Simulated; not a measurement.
# Stack of 2H-MoTe2 under Ga2S2, shifted by a third of the diagonal in a perpendicular field, part 2 of 2

What dipole does a perpendicular field induce in the stack of 2H-MoTe2 under Ga2S2, shifted by a third of the diagonal, and does the gap follow? A positive field points along +c.

Plane-wave DFT, PBE-D3(BJ), built-in PAW.

So far. Step 2 (Relaxing the slab): The lattice constant a goes from 3.569 to 3.549 Å.

## 3. Single point, field 0, start network

A sawtooth potential applies the field, turning back in the middle of the vacuum. With the dipole correction the typed value is the field outside the slab. The induced dipole is small, so the SCF threshold is tight.

The cell differs from the one that the last finished run ended in (c 53.763 → 29.500 Å).

input.yaml reads:

```yaml
crystal:
  lattice:
    - [3.549013931, 0.0, 0.0]
    - [-1.7745069655, 3.0735362226, 0.0]
    - [0.0, 0.0, 29.4995465811]
  atoms:
    - { symbol: Te, position: [0.3333333333, 0.6666666667, 0.305089435] }
    - { symbol: Mo, position: [0.0, 0.0, 0.3661281951] }
    - { symbol: Te, position: [0.3333333333, 0.6666666667, 0.4270181984] }
    - { symbol: S, position: [0.6666666667, 0.3333333333, 0.5365975975] }
    - { symbol: Ga, position: [0.3333333333, 0.6666666667, 0.5742630862] }
    - { symbol: Ga, position: [0.3333333333, 0.6666666667, 0.657210126] }
    - { symbol: S, position: [0.6666666667, 0.3333333333, 0.694910565] }
kpoints:
  mp_grid: { grid: [18, 18, 1] }
  band_path:
    path: [[0, 0, 0], [0.5, 0, 0], [0.33333333, 0.33333333, 0], [0, 0, 0]]
    npoints: 16
hamiltonian:
  xc: pbe
  dispersion: d3bj
scf:
  occupations: { method: fermi_dirac, width: 0.02585 }
  convergence: { dr2_threshold: 1.0e-10 }
efield:
  axis: 3
  dipole_correction: true
  ramp_position: 0.97
  ramp_width: 0.06
  amplitude: 0
output:
  dos: { projected: true, e_range: [-6, 5] }
  write_potential: true
  write_density: true
  volumetric_format: npy
  elf: true
```

Command:

```console
> dft run input.yaml --threads 4 --pin off --max-ram 6144MiB --backend cpu --events-out ev --progress --plain --runs-dir out
```

Numbers of over 12 decimals in the logs are rounded to 6 here.

Output:

```text
[...]
Crystal: 7 atoms, lattice volume = 321.782 Å³
Basis set: ecut = 420 eV, 6261 PW (Γ)
Bands: 51, of which v1, the nominal top of the filled ones, is band 42 counted from 1 (41 counted from 0)
Symmetry: 6 space group operations
[...]
k-points: 37 of 324 (time reversal used)
[...]
SCF iter   1: F=—  HF=-28291.785493 eV  |F-HF|=—  |Δ(HF+E_count)|=         —  Δρ=2.61e-3  dr2=8.04e-2  ethr=1.77e-3  p=-0.048 e·Å  D=-2.69e-2 V/Å  ΔV_dip=0.79 eV  dr2_dipole=4.56e-2  V_vac-E_F(+/−)=5.17/4.37 eV  ⟨swp⟩=10.8  Hψ=8426  notcnv=0  defer=2
efield: sawtooth ramp at fractional position 0.9700 (set: `efield.ramp_position`, or a place that a band, a saddle search or an elastic batch's reference lends), width 0.0600; the density the first Hamiltonian is built on has a dipole p = -0.048 e·Å; the dipole correction subtracts the counter field D = -2.69e-2 V/Å, which shifts the + side's vacuum level by +0.79 eV against the − side's; the planar-averaged density in the ramp window peaks in size at 1.5e-5 e/Å³
[...]
SCF iter   2: F=—  HF=-28291.792238 eV  |F-HF|=—  |Δ(HF+E_count)|=   6.74e-3  Δρ=2.51e-3  dr2=1.55e-1  ethr=9.57e-5  p=0.029 e·Å  D=1.63e-2 V/Å  ΔV_dip=-0.48 eV  dr2_dipole=5.32e-2  V_vac-E_F(+/−)=4.17/4.65 eV  ⟨swp⟩=3.6  Hψ=3598  notcnv=0  defer=137
[...]
SCF iter  14: F=-28291.777499 eV  HF=-28291.777499 eV  |F-HF|=4.73e-11  |Δ(HF+E_count)|=  6.55e-11  Δρ=5.98e-8  dr2=1.75e-11  ethr=1.00e-12  p=0.001 e·Å  D=5.13e-4 V/Å  ΔV_dip=-0.02 eV  dr2_dipole=6.77e-13  V_vac-E_F(+/−)=4.34/4.35 eV  ⟨swp⟩=11.6  Hψ=5929  notcnv=0
SCF 1 converged in 14 iterations: F = -28291.777499 eV  dr2 = 1.75e-11
[...]
NSCF: frozen V_eff on 49 k-points
efield: sawtooth ramp at fractional position 0.9700 (kept from the solve that this one continues, or follows in the run), width 0.0600; the density the first Hamiltonian is built on has a dipole p = 0.001 e·Å; the dipole correction subtracts the counter field D = 5.13e-4 V/Å, which shifts the + side's vacuum level by -0.02 eV against the − side's; the planar-averaged density in the ramp window peaks in size at 4.6e-6 e/Å³
[...]
SCF converged after 14 iterations
Free energy (F): -28291.777499 eV
[...]
Internal energy: -28291.777499 eV  (E = F + TS)
E sigma→0 (E₀):  -28291.777499 eV
Fermi energy:    2.840920 eV
Dipole field:    D = 0.000512 V/Å  (p = 0.000910 e·Å, saw-weighted, corrected)
Work function:   Φ+ = 4.3365 eV   Φ− = 4.3516 eV
Levels:          The Fermi level and band energies are counted from a zero that moves with the ramp; work functions are not
[...]
--- Band table (eV; the first three rows and the last of 37) ---
  k-point 0: bands = [... 38 lower, 1.1560, 1.4168, 1.4168, 2.0134, 3.8515, 4.7812, 5.3657, 5.3657, ... 5 higher]
  k-point 1: bands = [... 38 lower, 1.0489, 1.3589, 1.5219, 2.0178, 4.0234, 4.9800, 5.1778, 5.3955, ... 5 higher]
  k-point 2: bands = [... 38 lower, 0.9086, 1.2011, 1.6256, 1.9943, 4.3544, 4.7880, 4.9004, 5.2727, ... 5 higher]
  k-point 36: bands = [... 38 lower, -0.6181, -0.4106, 0.5862, 2.3103, 3.3705, 3.5508, 4.2195, 4.6179, ... 5 higher]
```

It took 71 s on 4 threads of Intel Xeon at 2.50GHz (Skylake/Cascade Lake), shared host; peak memory 1.2 GiB.

This step gave:

```yaml
gap_on_the_k_mesh: 1.060 eV
dipole_along_the_normal: 9.10e-4 e·Å
gap_along_the_path: 1.060 eV
smallest_direct_gap_along_the_path: 1.060 eV
ionisation_energy_upper_face: 4.867 eV
electron_affinity_upper_face: 3.807 eV
gap_the_smaller_of_path_and_mesh: 1.060 eV
```

Running mean over a fixed 2.5 Å (it still follows the layers) of the planar mean; the ramp of the sawtooth is left out. Electron's electrostatic potential energy less the Fermi level against z:

```
z (Å)  electron's electrostatic potential energy less the Fermi level (eV)
    4                                                                 4.35
    5                                                                 4.35
    6                                                                 4.28
    7                                                                 3.18
    8                                                                0.731
    9                                                                -2.74
   10                                                                -7.18
   11                                                                -8.53
   12                                                                -5.65
   13                                                                -1.29
   14                                                                0.582
   15                                                                -1.54
   16                                                                -5.72
   17                                                                -5.42
   18                                                                -3.12
   19                                                                -4.31
   20                                                                -6.45
   21                                                                -2.86
   22                                                                 2.23
   23                                                                 4.22
   24                                                                 4.33
   25                                                                 4.34
   26                                                                 4.34
```

The density of states has structure finer than the step of the table below, so its rows give means over 0.25 eV, whole bins alone (the curve runs from -6 to 2.52 eV). Peaks (eV: height): -3.880: 14.0, -3.710: 10.4, -2.110: 10.2, -2.060: 11.4, 0.840: 11.4, 1.140: 9.34, 1.470: 9.75.

The density of states by energy, zero at the Fermi level of the run, which the smearing sets inside the gap; means over each step:

energy (eV), density of states (states/eV a cell) and a bar:
```
    -5.75        2.6 ##########
    -5.50        4.2 ################
    -5.25        5.4 #####################
    -5.00        5.8 ######################
    -4.75        4.0 ###############
    -4.50        4.3 ################
    -4.25        5.2 ####################
    -4.00        6.6 #########################
    -3.75        8.0 ##############################
    -3.50        4.6 #################
    -3.25        5.5 #####################
    -3.00        5.7 #####################
    -2.75        4.9 ###################
    -2.50        3.2 ############
    -2.25        3.7 ##############
    -2.00        6.6 #########################
    -1.75        3.9 ###############
    -1.50        2.5 ##########
    -1.25        3.3 #############
    -1.00        3.6 ##############
    -0.75        2.8 ###########
    -0.50        0.2 #
    -0.25        0.0 
     0.00        0.0 
     0.25        0.0 
     0.50        0.2 #
     0.75        5.5 #####################
     1.00        5.9 ######################
     1.25        6.9 ##########################
     1.50        6.6 #########################
     1.75        4.0 ###############
     2.00        6.0 #######################
     2.25        2.5 ##########
```

Projected DOS per atom over height of the atomic layer and energy from the Fermi level. Layers: Te Mo Te S Ga Ga S from below.

Values in states/eV, 22 rows by 7 columns, each cell a mean:
```
0.42 0.60 0.48 0.11 0.26 0.32 0.11
0.54 1.00 0.62 0.54 0.81 0.77 0.48
0.83 1.99 0.78 0.42 0.68 0.71 0.45
0.60 2.75 0.52 0.41 0.61 0.68 0.43
0.45 2.46 0.42 0.37 0.61 0.49 0.35
0.01 0.07 0.00 0.01 0.01 0.01 0.01
0.00 0.00 0.00 0.00 0.00 0.00 0.00
0.00 0.05 0.00 0.00 0.00 0.00 0.00
0.40 1.65 0.52 0.03 0.01 0.01 0.02
0.79 1.82 0.74 0.05 0.02 0.01 0.02
0.74 1.11 0.72 0.04 0.02 0.01 0.01
1.44 1.96 1.31 0.33 0.13 0.11 0.31
0.58 0.99 0.59 0.38 0.22 0.20 0.42
0.67 1.21 0.68 0.61 0.31 0.29 0.75
0.84 1.17 0.86 0.88 0.50 0.49 0.97
0.97 0.79 0.89 1.14 0.25 0.24 1.10
1.15 1.05 1.16 1.66 0.35 0.41 1.94
0.55 0.41 0.41 1.43 0.38 0.41 1.41
0.62 0.50 0.61 0.73 0.28 0.38 0.94
1.24 0.94 1.15 0.80 0.37 0.32 0.62
0.38 0.34 0.61 1.15 0.58 0.52 0.86
0.29 0.22 0.39 0.43 0.20 0.20 0.38
```
Columns: height of the atomic layer (Å) from 9 to 20.5 (not evenly spaced); rows upwards: energy from the Fermi level (eV) from -5.96 to 2.5.

Electronic bands along the path, in eV, zero at the Fermi level of the run, which the smearing sets inside the gap:

```
  point  band 39  band 40  band 41  band 42  band 43  band 44  band 45  band 46
      Γ    -1.68    -1.42    -1.42    -0.83     1.01     1.94     2.52     2.52
halfway    -2.17    -1.58    -1.55    -1.27     0.99     1.37     1.61     1.67
      M    -2.83    -2.14    -1.28    -0.87     0.61     0.85     0.87     1.25
halfway    -3.16    -2.63    -2.12    -0.73     0.82     0.98     1.43     1.60
      K    -3.46    -3.25    -2.25    -0.53     0.53     0.71     1.38     1.78
halfway    -2.17    -2.00    -1.30    -1.12     0.83     1.29     1.46     1.90
      Γ    -1.68    -1.42    -1.42    -0.83     1.01     1.94     2.52     2.52
```

ELF in the ca plane at fractional y = 0.667, with atoms of Te and Ga within 0.2 Å of it. It is the smooth field of the valence electrons, not physical close to the nuclei.

Ten even steps from '0' (0.00) to '9' (0.84), each cell a mean:
```
00000000000000001234442122124443210158887531
00000000000000000112332122112321100268887531
00000000000000123566664222246666520147887432
00000000000002478875566522466556872013553223
00000000000024799852135532554114795001222112
00000000000125899730114532442002697100121011
00000000000025899740024532552003796100121002
00000000000013689864356532565446883002332223
00000000000001246776666322356667741035775323
```
Columns run along c (16.0 Å, from fractional 0.06 to 0.61 of the cell), rows up along a (3.5 Å). Atoms in or near the plane, at fractional coordinates: Te at (0.31, 0.33), Te at (0.43, 0.33), Ga at (0.57, 0.33).

Valence density in the ca plane at fractional y = 0.667, with atoms of Te and Ga within 0.2 Å of it. It is the smooth field of the valence electrons, not physical close to the nuclei.

Values in e/Å³, 5 rows by 16 columns, each cell a mean:
```
 0  0  0  0  0  0  0  0  0  0  0  0  0  0  0  0
 0  0  0  0  0  0  0  0  0  0  0  0  0  0  0  0
 5  2  0  1  5  0  0  0  6  1  2  5  0  0  0  0
 9  3  0  2  9  1  0  0 15  2  4 12  0  0  0  0
 1  1  0  0  1  0  0  0  1  0  0  1  0  0  0  0
```
Columns run along c (16.0 Å, from fractional 0.28 to 0.83 of the cell), rows up along a (3.5 Å). Atoms in or near the plane, at fractional coordinates: Te at (0.31, 0.33), Te at (0.43, 0.33), Ga at (0.57, 0.33), Ga at (0.66, 0.33).

Electrostatic potential energy in the ca plane at fractional y = 0.667, with atoms of Te and Ga within 0.2 Å of it. With pseudopotentials it is smooth inside the atoms' cores, unlike the true potential.

Ten even steps from '0' (-21 eV) to '9' (16 eV), each cell a mean:
```
77777766666544566666777776556666676666555677
77777776666433466667777766556666776666555677
77777665566544566556677776655566666665556677
77776521125666652112567776654224665323466777
77776337732566523773267777640001453000156777
77775179971566517997257776520000351000046777
77776259961566515995257776630000352000046777
77776413313666631331467777652002564100356777
77777653345555554334677776655445666545566677
```
Columns run along c (16.0 Å, from fractional 0.21 to 0.75 of the cell; values clipped at the 3rd and 97th percentile), rows up along a (3.5 Å). Atoms in or near the plane, at fractional coordinates: Te at (0.31, 0.33), Te at (0.43, 0.33), Ga at (0.57, 0.33), Ga at (0.66, 0.33).

The gap is 1.06 eV, with the valence edge 4.87 eV and the conduction edge 3.81 eV under the upper vacuum level. Spin-orbit coupling, left out in this run, matters for the bands of elements this heavy.

## 4. Atoms held, field 0.1 V/Å

input.yaml, as its differences from that of step 3:

```diff
@@ -27,7 +27,6 @@
   dipole_correction: true
-  ramp_position: 0.97
-  ramp_width: 0.06
-  amplitude: 0
+  ramp_position: 0.9576
+  ramp_width: 0.0736
+  amplitude: 0.1
 output:
-  dos: { projected: true, e_range: [-6, 5] }
   write_potential: true
@@ -35,2 +34 @@
   volumetric_format: npy
-  elf: true
```

Output:

```text
[...]
Crystal: 7 atoms, lattice volume = 321.782 Å³
Basis set: ecut = 420 eV, 6261 PW (Γ)
Bands: 51, of which v1, the nominal top of the filled ones, is band 42 counted from 1 (41 counted from 0)
Symmetry: 6 space group operations
[...]
k-points: 37 of 324 (time reversal used)
[...]
k-point 0: bands = [... 38 lower, 1.1389, 1.3619, 1.3619, 1.9741, 3.8962, 4.8265, 5.3107, 5.3107, ... 5 higher]
  k-point 1: bands = [... 38 lower, 1.0371, 1.3040, 1.4674, 1.9788, 4.0685, 5.0252, 5.1222, 5.3396, ... 5 higher]
  k-point 2: bands = [... 38 lower, 0.9170, 1.1462, 1.5674, 1.9556, 4.3924, 4.7259, 4.8591, 5.2484, ... 5 higher]
  k-point 36: bands = [... 38 lower, -0.6589, -0.3961, 0.5336, 2.2555, 3.3192, 3.5917, 4.1659, 4.6077, ... 5 higher]
[key lines of the parts left out:]
SCF converged after 17 iterations
Free energy (F): -28291.781421 eV
Fermi energy:    2.789473 eV
Dipole field:    D = 0.043601 V/Å  (p = 0.077535 e·Å, saw-weighted, corrected)
```

The job ended after 76 s (4 threads; peak memory 1.1 GiB).

The dipole is 0.0775 e·Å, and the gap 1.064 eV.

## 5. Atoms held, field -0.1 V/Å

input.yaml, as its differences from that of step 4:

```diff
@@ -29,3 +29,3 @@
   ramp_width: 0.0736
-  amplitude: 0.1
+  amplitude: -0.1
 output:
```

Output:

```text
[...]
Crystal: 7 atoms, lattice volume = 321.782 Å³
Basis set: ecut = 420 eV, 6261 PW (Γ)
Bands: 51, of which v1, the nominal top of the filled ones, is band 42 counted from 1 (41 counted from 0)
Symmetry: 6 space group operations
[...]
k-points: 37 of 324 (time reversal used)
[...]
k-point 0: bands = [... 38 lower, 1.1751, 1.4701, 1.4701, 2.0532, 3.8058, 4.7359, 5.4188, 5.4188, ... 5 higher]
  k-point 1: bands = [... 38 lower, 1.0632, 1.4123, 1.5750, 2.0573, 3.9771, 4.9347, 5.2316, 5.4501, ... 5 higher]
  k-point 2: bands = [... 38 lower, 0.9030, 1.2545, 1.6822, 2.0335, 4.3127, 4.8473, 4.9429, 5.2280, ... 5 higher]
  k-point 36: bands = [... 38 lower, -0.5644, -0.4145, 0.6381, 2.3635, 3.4134, 3.5161, 4.2714, 4.6147, ... 5 higher]
[key lines of the parts left out:]
SCF converged after 17 iterations
Free energy (F): -28291.781241 eV
Fermi energy:    2.871878 eV
Dipole field:    D = -0.042590 V/Å  (p = -0.075737 e·Å, saw-weighted, corrected)
```

Run time: 76 s. Hardware: 4 threads; peak memory 1.1 GiB.

The dipole is -0.0757 e·Å, and the gap 1.046 eV.

## 6. Response, atoms held

This step: plane-wave DFT, PBE-D3(BJ), built-in PAW; response to a field along the normal, atoms held.

The dipoles give the slope, and the difference of two potentials shows where the field is screened.

This step gave:

- equivalent conductor thickness p/(ε₀AE): 12.71 Å
- distance between the outer atoms: 11.50 Å

The dipole of the cell by applied field:

```
applied field (V/Å)  dipole of the cell (e·Å)
            -0.1000                   -0.0757
             0.0000                    9.1e-4
             0.1000                    0.0775
```

Local field over the applied field, running mean. From the potentials at -0.1 and 0.1 V/Å; running mean over 2.8 Å. Table of local field over applied field by z:

```
z (Å)  local field over applied field
  4.5                           0.995
  5.0                           0.988
  5.5                           0.968
  6.0                           0.923
  6.5                           0.833
  7.0                           0.697
  7.5                           0.541
  8.0                           0.381
  8.5                           0.233
  9.0                           0.120
  9.5                          0.0625
 10.0                          0.0403
 10.5                          0.0295
 11.0                          0.0284
 11.5                          0.0361
 12.0                          0.0513
 12.5                          0.0881
 13.0                           0.154
 13.5                           0.221
 14.0                           0.257
 14.5                           0.259
 15.0                           0.233
 15.5                           0.182
 16.0                           0.127
 16.5                          0.0888
 17.0                          0.0751
 17.5                          0.0879
 18.0                           0.109
 18.5                           0.105
 19.0                          0.0882
 19.5                          0.0905
 20.0                           0.126
 20.5                           0.204
 21.0                           0.333
 21.5                           0.495
 22.0                           0.659
 22.5                           0.806
 23.0                           0.912
 23.5                           0.966
 24.0                           0.988
 24.5                           0.996
 25.0                           0.999
```

Electrons, planar mean, per unit field. The induced electron density by z:

z (Å), induced electron density (e/Å³ per V/Å) and a bar from the least value:
```
      4.5    0.00002 ################
      5.0    0.00005 ################
      5.5    0.00013 #################
      6.0    0.00034 ##################
      6.5    0.00081 ####################
      7.0    0.00180 ########################
      7.5    0.00312 ##############################
      8.0    0.00289 #############################
      8.5    0.00090 ####################
      9.0    0.00069 ###################
      9.5    0.00032 #################
     10.0   -0.00043 ##############
     10.5   -0.00022 ###############
     11.0    0.00023 #################
     11.5    0.00038 ##################
     12.0   -0.00020 ###############
     12.5   -0.00047 ##############
     13.0   -0.00078 #############
     13.5   -0.00176 ########
     14.0   -0.00152 #########
     14.5    0.00056 ###################
     15.0    0.00215 ##########################
     15.5    0.00129 ######################
     16.0    0.00062 ###################
     16.5   -0.00029 ###############
     17.0   -0.00122 ###########
     17.5    0.00039 ##################
     18.0    0.00036 ##################
     18.5   -0.00081 ############
     19.0    0.00023 #################
     19.5    0.00113 #####################
     20.0   -0.00019 ###############
     20.5   -0.00090 ############
     21.0   -0.00234 ######
     21.5   -0.00358 
     22.0   -0.00225 ######
     22.5   -0.00097 ############
     23.0   -0.00036 ##############
     23.5   -0.00013 ###############
     24.0   -0.00004 ################
     24.5   -0.00001 ################
     25.0    0.00000 ################
```

The smaller of the gaps on the path and on the k-mesh, counted as 0 under 0.03 eV. Table of gap by applied field:

```
applied field (V/Å)  gap (eV)
            -0.1000      1.05
             0.0000      1.06
             0.1000      1.06
```

By hand: between -0.1 and 0.1 V/Å the dipole changes by 0.1533 e·Å, a slope of 0.7664 e·Å²/V. A perfect conductor of thickness t has p = ε₀AEt, so t = 180.95 × 0.7664 / 10.908 = 12.71 Å (e/ε₀ = 180.95 V·Å, A in Å²).

The induced dipole is that of a conductor 12.71 Å thick.

## 7. Summary of results

| Item | Value |
| --- | --- |
| gap without field | 1.06 eV |
| ionisation energy, upper face | 4.87 eV |
| electron affinity, upper face | 3.81 eV |
| equivalent conductor thickness, atoms held | 12.7 Å |

What this shows: The induced dipole equals that of a perfect conductor 12.71 Å thick, while the outer atoms lie 11.50 Å apart; an out-of-plane ε follows only once a thickness t is chosen, by 1 − 1/ε = 12.71 Å / t. The gap goes from 1.06 eV to 1.05 eV at -0.1 V/Å. Semilocal functionals give gaps that are too small, and excitons are not included. Spin-orbit coupling is left out, which matters for the bands of elements this heavy.

[Logs are printed without paths, hosts, clocks, repeated set-up lines and the standing remarks that a program may print on its own settings, such as how far it seeks lower states.]

[Hosts, paths, dates, database ids (printed as entryN), source tags and the programs' standing remarks are cut or masked in the printed files.]

[Maps of the electrostatic potential energy from the program leave out the sawtooth potential of an applied field or a dipole correction, so their vacuum need not be flat; planar profiles and work functions include it.]
